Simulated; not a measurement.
# Cu(111) / 1 layer Ru(0001) / Cu(111): resistance against film thickness, part 2 of 2

Wanted: interface resistance and thickness dependence for Cu(111) / 1 layer Ru(0001) / Cu(111).

unnamed code; plane-wave DFT, PBE, PAW files; ballistic transport by layer matching (Landauer), zero bias; PAW set soft_1 (the session's first sound run).

So far. Step 2 (With 1 layer): The lead's potential steps by 7.5 meV from period to period, small in itself. The program estimates the junction's conductance to 3.3 % from the k-mesh, 1 % from the leads' distance from neutral and 1.7 % from their steps. Step 3 (With 3 layers, film layers 3): The conductance of the junction is 7.7e14 S/m², 2.7 % under the 7.9e14 S/m² of the last finished run, within the error estimates, leads' steps apart, of 3.3 and 3.6 %.

### Step 4. With 5 layers, k-mesh 17×17×1, film layers 5

The stack now holds 5 film layers; the k-mesh follows the cell, and the energies span -0.27 to 0.27 eV.

System of this step: Cu(111) / 5 layers Ru(0001) / Cu(111). The cell holds 13 atoms: 8 Cu and 5 Ru. Its edges and angles: a = 2.556 Å, b = 2.556 Å, c = 28.692 Å, α = 90.0°, β = 90.0°, γ = 120.0°. It derives from Cu and Ru. Regions: lead, 8 atoms (8 Cu); films, 5 atoms (5 Ru). The structure is stacked along c, and the current runs across the ab planes.

The input, input.yaml:

```yaml
crystal:
  lattice:
    - [2.5561627297, 0.0, 0.0]
    - [-1.2780813649, 2.2137018601, 0.0]
    - [0.0, 0.0, 28.6915272122]
  atoms:
    - { symbol: Cu, position: [0.0, 0.0, 0.0363713321] }
    - { symbol: Cu, position: [0.3333333333, 0.6666666667, 0.1091139963] }
    - { symbol: Cu, position: [0.6666666667, 0.3333333333, 0.1818566605] }
    - { symbol: Cu, position: [0.0, 0.0, 0.2545993247] }
    - { symbol: Ru, position: [0.3333333333, 0.6666666667, 0.3327765254] }
    - { symbol: Ru, position: [0.6666666667, 0.3333333333, 0.4163882627] }
    - { symbol: Ru, position: [0.3333333333, 0.6666666667, 0.5] }
    - { symbol: Ru, position: [0.6666666667, 0.3333333333, 0.5836117373] }
    - { symbol: Ru, position: [0.3333333333, 0.6666666667, 0.6672234746] }
    - { symbol: Cu, position: [0.6666666667, 0.3333333333, 0.7454006753] }
    - { symbol: Cu, position: [0.0, 0.0, 0.8181433395] }
    - { symbol: Cu, position: [0.3333333333, 0.6666666667, 0.8908860037] }
    - { symbol: Cu, position: [0.6666666667, 0.3333333333, 0.9636286679] }
kpoints:
  mp_grid: { grid: [17, 17, 1] }
hamiltonian:
  xc: pbe
  pseudopotentials: { kind: paw, paw: { folder: soft_1 } }
scf:
  occupations: { method: fermi_dirac, width: 0.1 }
output:
  transmission:
    leads: [[0, 1]]
    kmesh: [32, 32]
    e_range: [-0.27, 0.27]
    de: 0.036
  write_potential: true
  write_density: true
  volumetric_format: npy
```

Run with:

```console
> dft run input.yaml --threads 4 --pin off --max-ram 15360MiB --backend cpu --events-out ev --progress --plain --runs-dir out
```

Numbers of over 12 decimals in the logs are rounded to 6 here.

Output:

```text
[...]
Crystal: 13 atoms, lattice volume = 162.353 Å³
Basis set: ecut = 420 eV, 3245 PW (Γ)
Bands: 140, of which v1, the nominal top of the filled ones, is band 116 counted from 1 (115 counted from 0)
Symmetry: 6 space group operations
[...]
k-points: 33 of 289 (time reversal used)
[...]
--- Transmission ---
  basis      : 55 plane waves across, 50 finite elements along
  points     : 102, standing for a mesh of 32 x 32
[...]
filled         : 21.2 meV over the level at which it is neutral
    channels       : 7.880859e-1 a spin
[...]
slowest decay  : 0.0539 /Å at (0.0938, 0.0000)
  junction   : crystal 0 to crystal 0, 0.70 to 27.30 Å
    transmission   : 4.477586e-1 a spin
[...]
resistance     : 6.1696e-4 Ω µm² beyond half of each lead's own
[key lines of the parts left out:]
SCF converged after 16 iterations
Free energy (F): -82392.978701 eV
Fermi energy:    19.285715 eV
```

Run time: 72 s. Hardware: 4 threads of Arm Neoverse V1, shared host; peak memory 1.1 GiB.

This step gave:

| Property | Result |
| --- | --- |
| free energy | -82392.9787 eV |
| energy at zero smearing | -82392.8331 eV |
| Fermi energy | 19.29 eV |
| lead conductance per cell | 0.7897 G₀ |
| conductance of the junction | 6.49e14 S/m² |
| junction conductance per cell | 0.4737 G₀ |
| estimated errors of the junction's conductance | 0.4, 0, 5.6, 5.9, 1.7 % (energy step, band edges, k-mesh, leads' steps, distance from neutral) |
| area resistance that the stack adds (contact term taken off, spin by spin) | 0.6170 fΩ m² |

Per spin. The transmission, zone mean by energy, zero at the Fermi level:

| energy (eV) | transmission, zone mean |
| --- | --- |
| -0.270 | 0.454 |
| -0.234 | 0.450 |
| -0.198 | 0.441 |
| -0.162 | 0.483 |
| -0.126 | 0.487 |
| -0.090 | 0.506 |
| -0.054 | 0.502 |
| -0.018 | 0.487 |
| 0.018 | 0.448 |
| 0.054 | 0.460 |
| 0.090 | 0.473 |
| 0.126 | 0.493 |
| 0.162 | 0.521 |
| 0.198 | 0.538 |
| 0.234 | 0.549 |
| 0.270 | 0.543 |

The conductance of the junction is 6.5e14 S/m², 16 % under the 7.7e14 S/m² of the last finished run.

### Step 5. With 7 layers, k-mesh 17×17×1, film layers 7

The stack now holds 7 film layers; the k-mesh follows the cell, and the energies span -0.27 to 0.27 eV.

System of this step: Cu(111) / 7 layers Ru(0001) / Cu(111). The cell holds 15 atoms: 8 Cu and 7 Ru. Its edges and angles: a = 2.556 Å, b = 2.556 Å, c = 33.489 Å, α = 90.0°, β = 90.0°, γ = 120.0°. It derives from Cu and Ru. Regions: lead, 8 atoms (8 Cu); films, 7 atoms (7 Ru). The structure is stacked along c, and the current runs across the ab planes.

input.yaml, the sections that differ from step 4:

```yaml
crystal:
  lattice:
    - [2.5561627297, 0.0, 0.0]
    - [-1.2780813649, 2.2137018601, 0.0]
    - [0.0, 0.0, 33.4894240839]
  atoms:
    - { symbol: Cu, position: [0.0, 0.0, 0.0311605557] }
    - { symbol: Cu, position: [0.3333333333, 0.6666666667, 0.0934816671] }
    - { symbol: Cu, position: [0.6666666667, 0.3333333333, 0.1558027785] }
    - { symbol: Cu, position: [0.0, 0.0, 0.2181238899] }
    - { symbol: Ru, position: [0.3333333333, 0.6666666667, 0.2851009534] }
    - { symbol: Ru, position: [0.6666666667, 0.3333333333, 0.3567339689] }
    - { symbol: Ru, position: [0.3333333333, 0.6666666667, 0.4283669845] }
    - { symbol: Ru, position: [0.6666666667, 0.3333333333, 0.5] }
    - { symbol: Ru, position: [0.3333333333, 0.6666666667, 0.5716330155] }
    - { symbol: Ru, position: [0.6666666667, 0.3333333333, 0.6432660311] }
    - { symbol: Ru, position: [0.3333333333, 0.6666666667, 0.7148990466] }
    - { symbol: Cu, position: [0.6666666667, 0.3333333333, 0.7818761101] }
    - { symbol: Cu, position: [0.0, 0.0, 0.8441972215] }
    - { symbol: Cu, position: [0.3333333333, 0.6666666667, 0.9065183329] }
    - { symbol: Cu, position: [0.6666666667, 0.3333333333, 0.9688394443] }
# kpoints, hamiltonian, scf, output: as in step 4
```

Output:

```text
[...]
Crystal: 15 atoms, lattice volume = 189.503 Å³
Basis set: ecut = 420 eV, 3789 PW (Γ)
Bands: 159, of which v1, the nominal top of the filled ones, is band 132 counted from 1 (131 counted from 0)
Symmetry: 6 space group operations
[...]
k-points: 33 of 289 (time reversal used)
[...]
--- Transmission ---
  basis      : 55 plane waves across, 61 finite elements along
  points     : 102, standing for a mesh of 32 x 32
[...]
filled         : 22.5 meV over the level at which it is neutral
    channels       : 7.880859e-1 a spin
[...]
slowest decay  : 0.0543 /Å at (0.0938, 0.0000)
  junction   : crystal 0 to crystal 0, 0.70 to 32.10 Å
    transmission   : 4.828565e-1 a spin
[...]
resistance     : 6.0688e-4 Ω µm² beyond half of each lead's own
[key lines of the parts left out:]
SCF converged after 17 iterations
Free energy (F): -94149.703187 eV
Fermi energy:    19.871497 eV
```

The job ended after 93 s (4 threads; peak memory 1.3 GiB; 5.9 min of CPU time).

This step gave:

```yaml
free_energy: -94149.7032 eV
energy_at_zero_smearing: -94149.5269 eV
fermi_energy: 19.87 eV
step_of_the_lead_s_potential: 6.4 meV
lead_conductance_per_cell: 0.7898 G₀
conductance_of_the_junction: 6.53e14 S/m²
junction_conductance_per_cell: 0.4768 G₀
estimated_errors_of_the_junction_s_conductance: 0.1, 0, 5, 5.5, 0.9 % (energy step, band edges, k-mesh, leads' steps, distance from neutral)
area_resistance_that_the_stack_adds_contact_term_taken_off_spin_by_spin: 0.6069 fΩ m²
```

Per spin. The transmission, zone mean by energy, zero at the Fermi level:

| energy (eV) | transmission, zone mean |
| --- | --- |
| -0.270 | 0.389 |
| -0.234 | 0.397 |
| -0.198 | 0.412 |
| -0.162 | 0.409 |
| -0.126 | 0.437 |
| -0.090 | 0.464 |
| -0.054 | 0.470 |
| -0.018 | 0.472 |
| 0.018 | 0.483 |
| 0.054 | 0.481 |
| 0.090 | 0.492 |
| 0.126 | 0.488 |
| 0.162 | 0.514 |
| 0.198 | 0.553 |
| 0.234 | 0.568 |
| 0.270 | 0.593 |

The conductance of the junction is 6.5e14 S/m², 0.67 % over the 6.5e14 S/m² of the last finished run, within the error estimates, leads' steps apart, of 5.6 and 5 %.

### Step 6. With 9 layers, k-mesh 17×17×1, film layers 9

The stack now holds 9 film layers; the k-mesh follows the cell, and the energies span -0.27 to 0.27 eV.

System of this step: Cu(111) / 9 layers Ru(0001) / Cu(111). The cell holds 17 atoms: 8 Cu and 9 Ru. Cell: a = 2.556 Å, b = 2.556 Å, c = 38.287 Å, α = 90.0°, β = 90.0°, γ = 120.0°. It derives from Cu and Ru. Regions: lead, 8 atoms (8 Cu); films, 9 atoms (9 Ru). The structure is stacked along c, and the current runs across the ab planes.

input.yaml, the sections that differ from step 5:

```yaml
crystal:
  lattice:
    - [2.5561627297, 0.0, 0.0]
    - [-1.2780813649, 2.2137018601, 0.0]
    - [0.0, 0.0, 38.2873209556]
  atoms:
    - { symbol: Cu, position: [0.0, 0.0, 0.0272557348] }
    - { symbol: Cu, position: [0.3333333333, 0.6666666667, 0.0817672043] }
    - { symbol: Cu, position: [0.6666666667, 0.3333333333, 0.1362786738] }
    - { symbol: Cu, position: [0.0, 0.0, 0.1907901433] }
    - { symbol: Ru, position: [0.3333333333, 0.6666666667, 0.2493741138] }
    - { symbol: Ru, position: [0.6666666667, 0.3333333333, 0.3120305854] }
    - { symbol: Ru, position: [0.3333333333, 0.6666666667, 0.3746870569] }
    - { symbol: Ru, position: [0.6666666667, 0.3333333333, 0.4373435285] }
    - { symbol: Ru, position: [0.3333333333, 0.6666666667, 0.5] }
    - { symbol: Ru, position: [0.6666666667, 0.3333333333, 0.5626564715] }
    - { symbol: Ru, position: [0.3333333333, 0.6666666667, 0.6253129431] }
    - { symbol: Ru, position: [0.6666666667, 0.3333333333, 0.6879694146] }
    - { symbol: Ru, position: [0.3333333333, 0.6666666667, 0.7506258862] }
    - { symbol: Cu, position: [0.6666666667, 0.3333333333, 0.8092098567] }
    - { symbol: Cu, position: [0.0, 0.0, 0.8637213262] }
    - { symbol: Cu, position: [0.3333333333, 0.6666666667, 0.9182327957] }
    - { symbol: Cu, position: [0.6666666667, 0.3333333333, 0.9727442652] }
# kpoints, hamiltonian, scf, output: as in step 5
```

Output:

```text
[...]
Crystal: 17 atoms, lattice volume = 216.652 Å³
Basis set: ecut = 420 eV, 4321 PW (Γ)
Bands: 178, of which v1, the nominal top of the filled ones, is band 148 counted from 1 (147 counted from 0)
Symmetry: 6 space group operations
[...]
k-points: 33 of 289 (time reversal used)
[...]
--- Transmission ---
  basis      : 55 plane waves across, 71 finite elements along
  points     : 102, standing for a mesh of 32 x 32
[...]
filled         : 23.3 meV over the level at which it is neutral
    channels       : 7.880859e-1 a spin
[...]
slowest decay  : 0.0546 /Å at (0.0938, 0.0000)
  junction   : crystal 0 to crystal 0, 0.70 to 36.90 Å
    transmission   : 4.639785e-1 a spin
[...]
resistance     : 6.6175e-4 Ω µm² beyond half of each lead's own
[key lines of the parts left out:]
SCF converged after 17 iterations
Free energy (F): -105906.410468 eV
Fermi energy:    20.306311 eV
```

Elapsed: 2 min, on 4 threads; peak memory 1.6 GiB; 7.5 min of CPU time.

This step gave:

| Quantity | Value |
| --- | --- |
| free energy | -105906.4105 eV |
| energy at zero smearing | -105906.1902 eV |
| Fermi energy | 20.31 eV |
| step of the lead's potential | 5.3 meV |
| conductance of the junction | 6.30e14 S/m² |
| junction conductance per cell | 0.4603 G₀ |
| estimated errors of the junction's conductance | 0.1, 0, 6, 6, 0.2 % (energy step, band edges, k-mesh, leads' steps, distance from neutral) |
| area resistance that the stack adds (contact term taken off, spin by spin) | 0.6618 fΩ m² |

Per spin. Transmission, zone mean against energy, zero at the Fermi level:

| energy (eV) | transmission, zone mean |
| --- | --- |
| -0.270 | 0.454 |
| -0.234 | 0.484 |
| -0.198 | 0.477 |
| -0.162 | 0.478 |
| -0.126 | 0.464 |
| -0.090 | 0.484 |
| -0.054 | 0.462 |
| -0.018 | 0.451 |
| 0.018 | 0.464 |
| 0.054 | 0.475 |
| 0.090 | 0.470 |
| 0.126 | 0.485 |
| 0.162 | 0.488 |
| 0.198 | 0.520 |
| 0.234 | 0.542 |
| 0.270 | 0.576 |

The conductance of the junction is 6.3e14 S/m², 3.5 % under the 6.5e14 S/m² of the last finished run, within the error estimates, leads' steps apart, of 5 and 6 %.

### Step 7. The ladder

Times are for 4 threads of Arm Neoverse V1, shared host. Results by setting:

| no. | film layers | area resistance that the stack adds (contact term taken off, spin by spin) (fΩ m²) | conductance of the junction (S/m²) | time | memory (GiB) |
| --- | --- | --- | --- | --- | --- |
| 1 | 1 | 0.3346 | 7.94e14 | 75 s | 0.87 |
| 2 | 3 | 0.3694 | 7.73e14 | 77 s | 1.1 |
| 3 | 5 | 0.6170 | 6.49e14 | 72 s | 1.1 |
| 4 | 7 | 0.6069 | 6.53e14 | 93 s | 1.3 |
| 5 | 9 | 0.6618 | 6.30e14 | 2 min | 1.6 |

### Step 8. With 3 layers

The run is repeated with changed settings as a check of sensitivity.

This step: plane-wave DFT, PBE, PAW files; ballistic transport by layer matching (Landauer), zero bias; changed: output.transmission.temperature = 600.0; PAW set soft_1.

System of this step: Cu(111) / 3 layers Ru(0001) / Cu(111). The cell holds 11 atoms: 8 Cu and 3 Ru. Its edges and angles: a = 2.556 Å, b = 2.556 Å, c = 23.894 Å, α = 90.0°, β = 90.0°, γ = 120.0°. It derives from Cu and Ru. Regions: lead, 8 atoms (8 Cu); films, 3 atoms (3 Ru). The structure is stacked along c, and the current runs across the ab planes.

The input, input.yaml:

```yaml
crystal:
  lattice:
    - [2.5561627297, 0.0, 0.0]
    - [-1.2780813649, 2.2137018601, 0.0]
    - [0.0, 0.0, 23.8936303404]
  atoms:
    - { symbol: Cu, position: [0.0, 0.0, 0.0436747807] }
    - { symbol: Cu, position: [0.3333333333, 0.6666666667, 0.131024342] }
    - { symbol: Cu, position: [0.6666666667, 0.3333333333, 0.2183739034] }
    - { symbol: Cu, position: [0.0, 0.0, 0.3057234647] }
    - { symbol: Ru, position: [0.3333333333, 0.6666666667, 0.3995988302] }
    - { symbol: Ru, position: [0.6666666667, 0.3333333333, 0.5] }
    - { symbol: Ru, position: [0.3333333333, 0.6666666667, 0.6004011698] }
    - { symbol: Cu, position: [0.6666666667, 0.3333333333, 0.6942765353] }
    - { symbol: Cu, position: [0.0, 0.0, 0.7816260966] }
    - { symbol: Cu, position: [0.3333333333, 0.6666666667, 0.868975658] }
    - { symbol: Cu, position: [0.6666666667, 0.3333333333, 0.9563252193] }
kpoints:
  mp_grid: { grid: [17, 17, 2] }
hamiltonian:
  xc: pbe
  pseudopotentials: { kind: paw, paw: { folder: soft_1 } }
scf:
  occupations: { method: fermi_dirac, width: 0.1 }
output:
  transmission:
    leads: [[0, 1]]
    kmesh: [32, 32]
    e_range: [-0.27, 0.27]
    de: 0.036
    temperature: 600.0
  write_potential: true
  write_density: true
  volumetric_format: npy
```

Output:

```text
[...]
Crystal: 11 atoms, lattice volume = 135.204 Å³
Basis set: ecut = 420 eV, 2689 PW (Γ)
Bands: 120, of which v1, the nominal top of the filled ones, is band 100 counted from 1 (99 counted from 0)
Symmetry: 6 space group operations
[...]
k-points: 66 of 578 (time reversal used)
[...]
SCF iter   1: F=—  HF=-70644.045112 eV  |F-HF|=—  |Δ(HF+E_count)|=         —  Δρ=1.91e-1  dr2=4.98e1  ethr=3.10e-3  ⟨swp⟩=4.2  Hψ=23252  notcnv=0  defer=136
[...]
SCF iter  15: F=-70636.265335 eV  HF=-70636.265335 eV  |F-HF|=5.47e-8  |Δ(HF+E_count)|=   8.45e-9  Δρ=3.84e-6  dr2=4.70e-8  ethr=5.00e-11  ⟨swp⟩=8.0  Hψ=22465  notcnv=0
SCF 1 converged in 15 iterations: F = -70636.265335 eV  dr2 = 4.70e-8
[...]
transmission: 411 of 4080 steps passed
transmission: 819 of 4080 steps passed
[...]
transmission: 4080 of 4080 steps passed
SCF converged after 15 iterations
Free energy (F): -70636.265335 eV
[...]
Internal energy: -70636.048743 eV  (E = F + TS)
E sigma→0 (E₀):  -70636.157039 eV
Entropy (-TS):   -0.216591 eV (-19.690 meV/atom)
Fermi energy:    18.457621 eV
[...]
--- Band table (eV; the first three rows and the last of 66) ---
  k-point 0: bands = [... 96 lower, 16.5866, 16.5866, 16.7164, 16.7164, 16.7946, 16.7946, 17.1623, 17.4033, ... 16 higher]
  k-point 1: bands = [... 96 lower, 16.5589, 16.5973, 16.5973, 16.7133, 16.7133, 16.7953, 16.7953, 17.6256, ... 16 higher]
  k-point 2: bands = [... 96 lower, 16.5176, 16.6127, 16.6739, 16.7253, 16.7848, 16.7993, 17.3601, 17.6706, ... 16 higher]
  k-point 65: bands = [... 96 lower, 18.5998, 19.0230, 19.3625, 21.1738, 21.1814, 21.3169, 21.5361, 21.8911, ... 16 higher]
--- Transmission ---
  basis      : 55 plane waves across, 40 finite elements along
  points     : 102, standing for a mesh of 32 x 32
[...]
channels       : 7.880859e-1 a spin
    conductance    : none, the energies end too early or step too widely for 600 K: set another output.transmission.e_range or a lower de, or, where they end at an eighth of basis.ecutwfc, a higher one
    slowest decay  : 0.0531 /Å at (0.0938, 0.0000)
  junction   : crystal 0 to crystal 0, 0.70 to 22.50 Å
    transmission   : 5.661877e-1 a spin
[...]
```

Wall time 73 s (4 threads); peak memory 1.1 GiB.

This step gave:

```yaml
free_energy: -70636.2653 eV
energy_at_zero_smearing: -70636.1570 eV
fermi_energy: 18.46 eV
step_of_the_lead_s_potential: 6.3 meV
```

Per spin. The transmission, zone mean by energy, zero at the Fermi level:

| energy (eV) | transmission, zone mean |
| --- | --- |
| -0.270 | 0.523 |
| -0.234 | 0.518 |
| -0.198 | 0.506 |
| -0.162 | 0.519 |
| -0.126 | 0.513 |
| -0.090 | 0.530 |
| -0.054 | 0.560 |
| -0.018 | 0.572 |
| 0.018 | 0.566 |
| 0.054 | 0.567 |
| 0.090 | 0.548 |
| 0.126 | 0.555 |
| 0.162 | 0.534 |
| 0.198 | 0.543 |
| 0.234 | 0.551 |
| 0.270 | 0.542 |

With these settings the solved energies don't cover or resolve the Fermi function, so the program prints no conductance.

### Step 9. Outcome

```json
{
  "area resistance, 1 layer": "0.335 fΩ m²",
  "area resistance, 3 layers": "0.369 fΩ m²",
  "area resistance, 5 layers": "0.617 fΩ m²",
  "area resistance, 7 layers": "0.607 fΩ m²",
  "area resistance, 9 layers": "0.662 fΩ m²"
}
```

What this shows: The stack adds 0.33 fΩ m² with 1 layer and 0.66 fΩ m² with 9. From 3 to 9 layers it grows by 79 %; nothing scatters inside a perfect film, so this is no ohmic growth, and the error estimates, with the leads' steps, cover part of it. Atoms sit on ideal sites and aren't relaxed. Ru(0001) is compressed by 5.5 % in plane to fit Cu(111).

[Logs are printed without paths, hosts, clocks, repeated set-up lines and the standing remarks that a program may print on its own settings, such as how far it seeks lower states.]

[Hosts, paths, dates, database ids (printed as entryN), source tags and the programs' standing remarks are cut or masked in the printed files.]
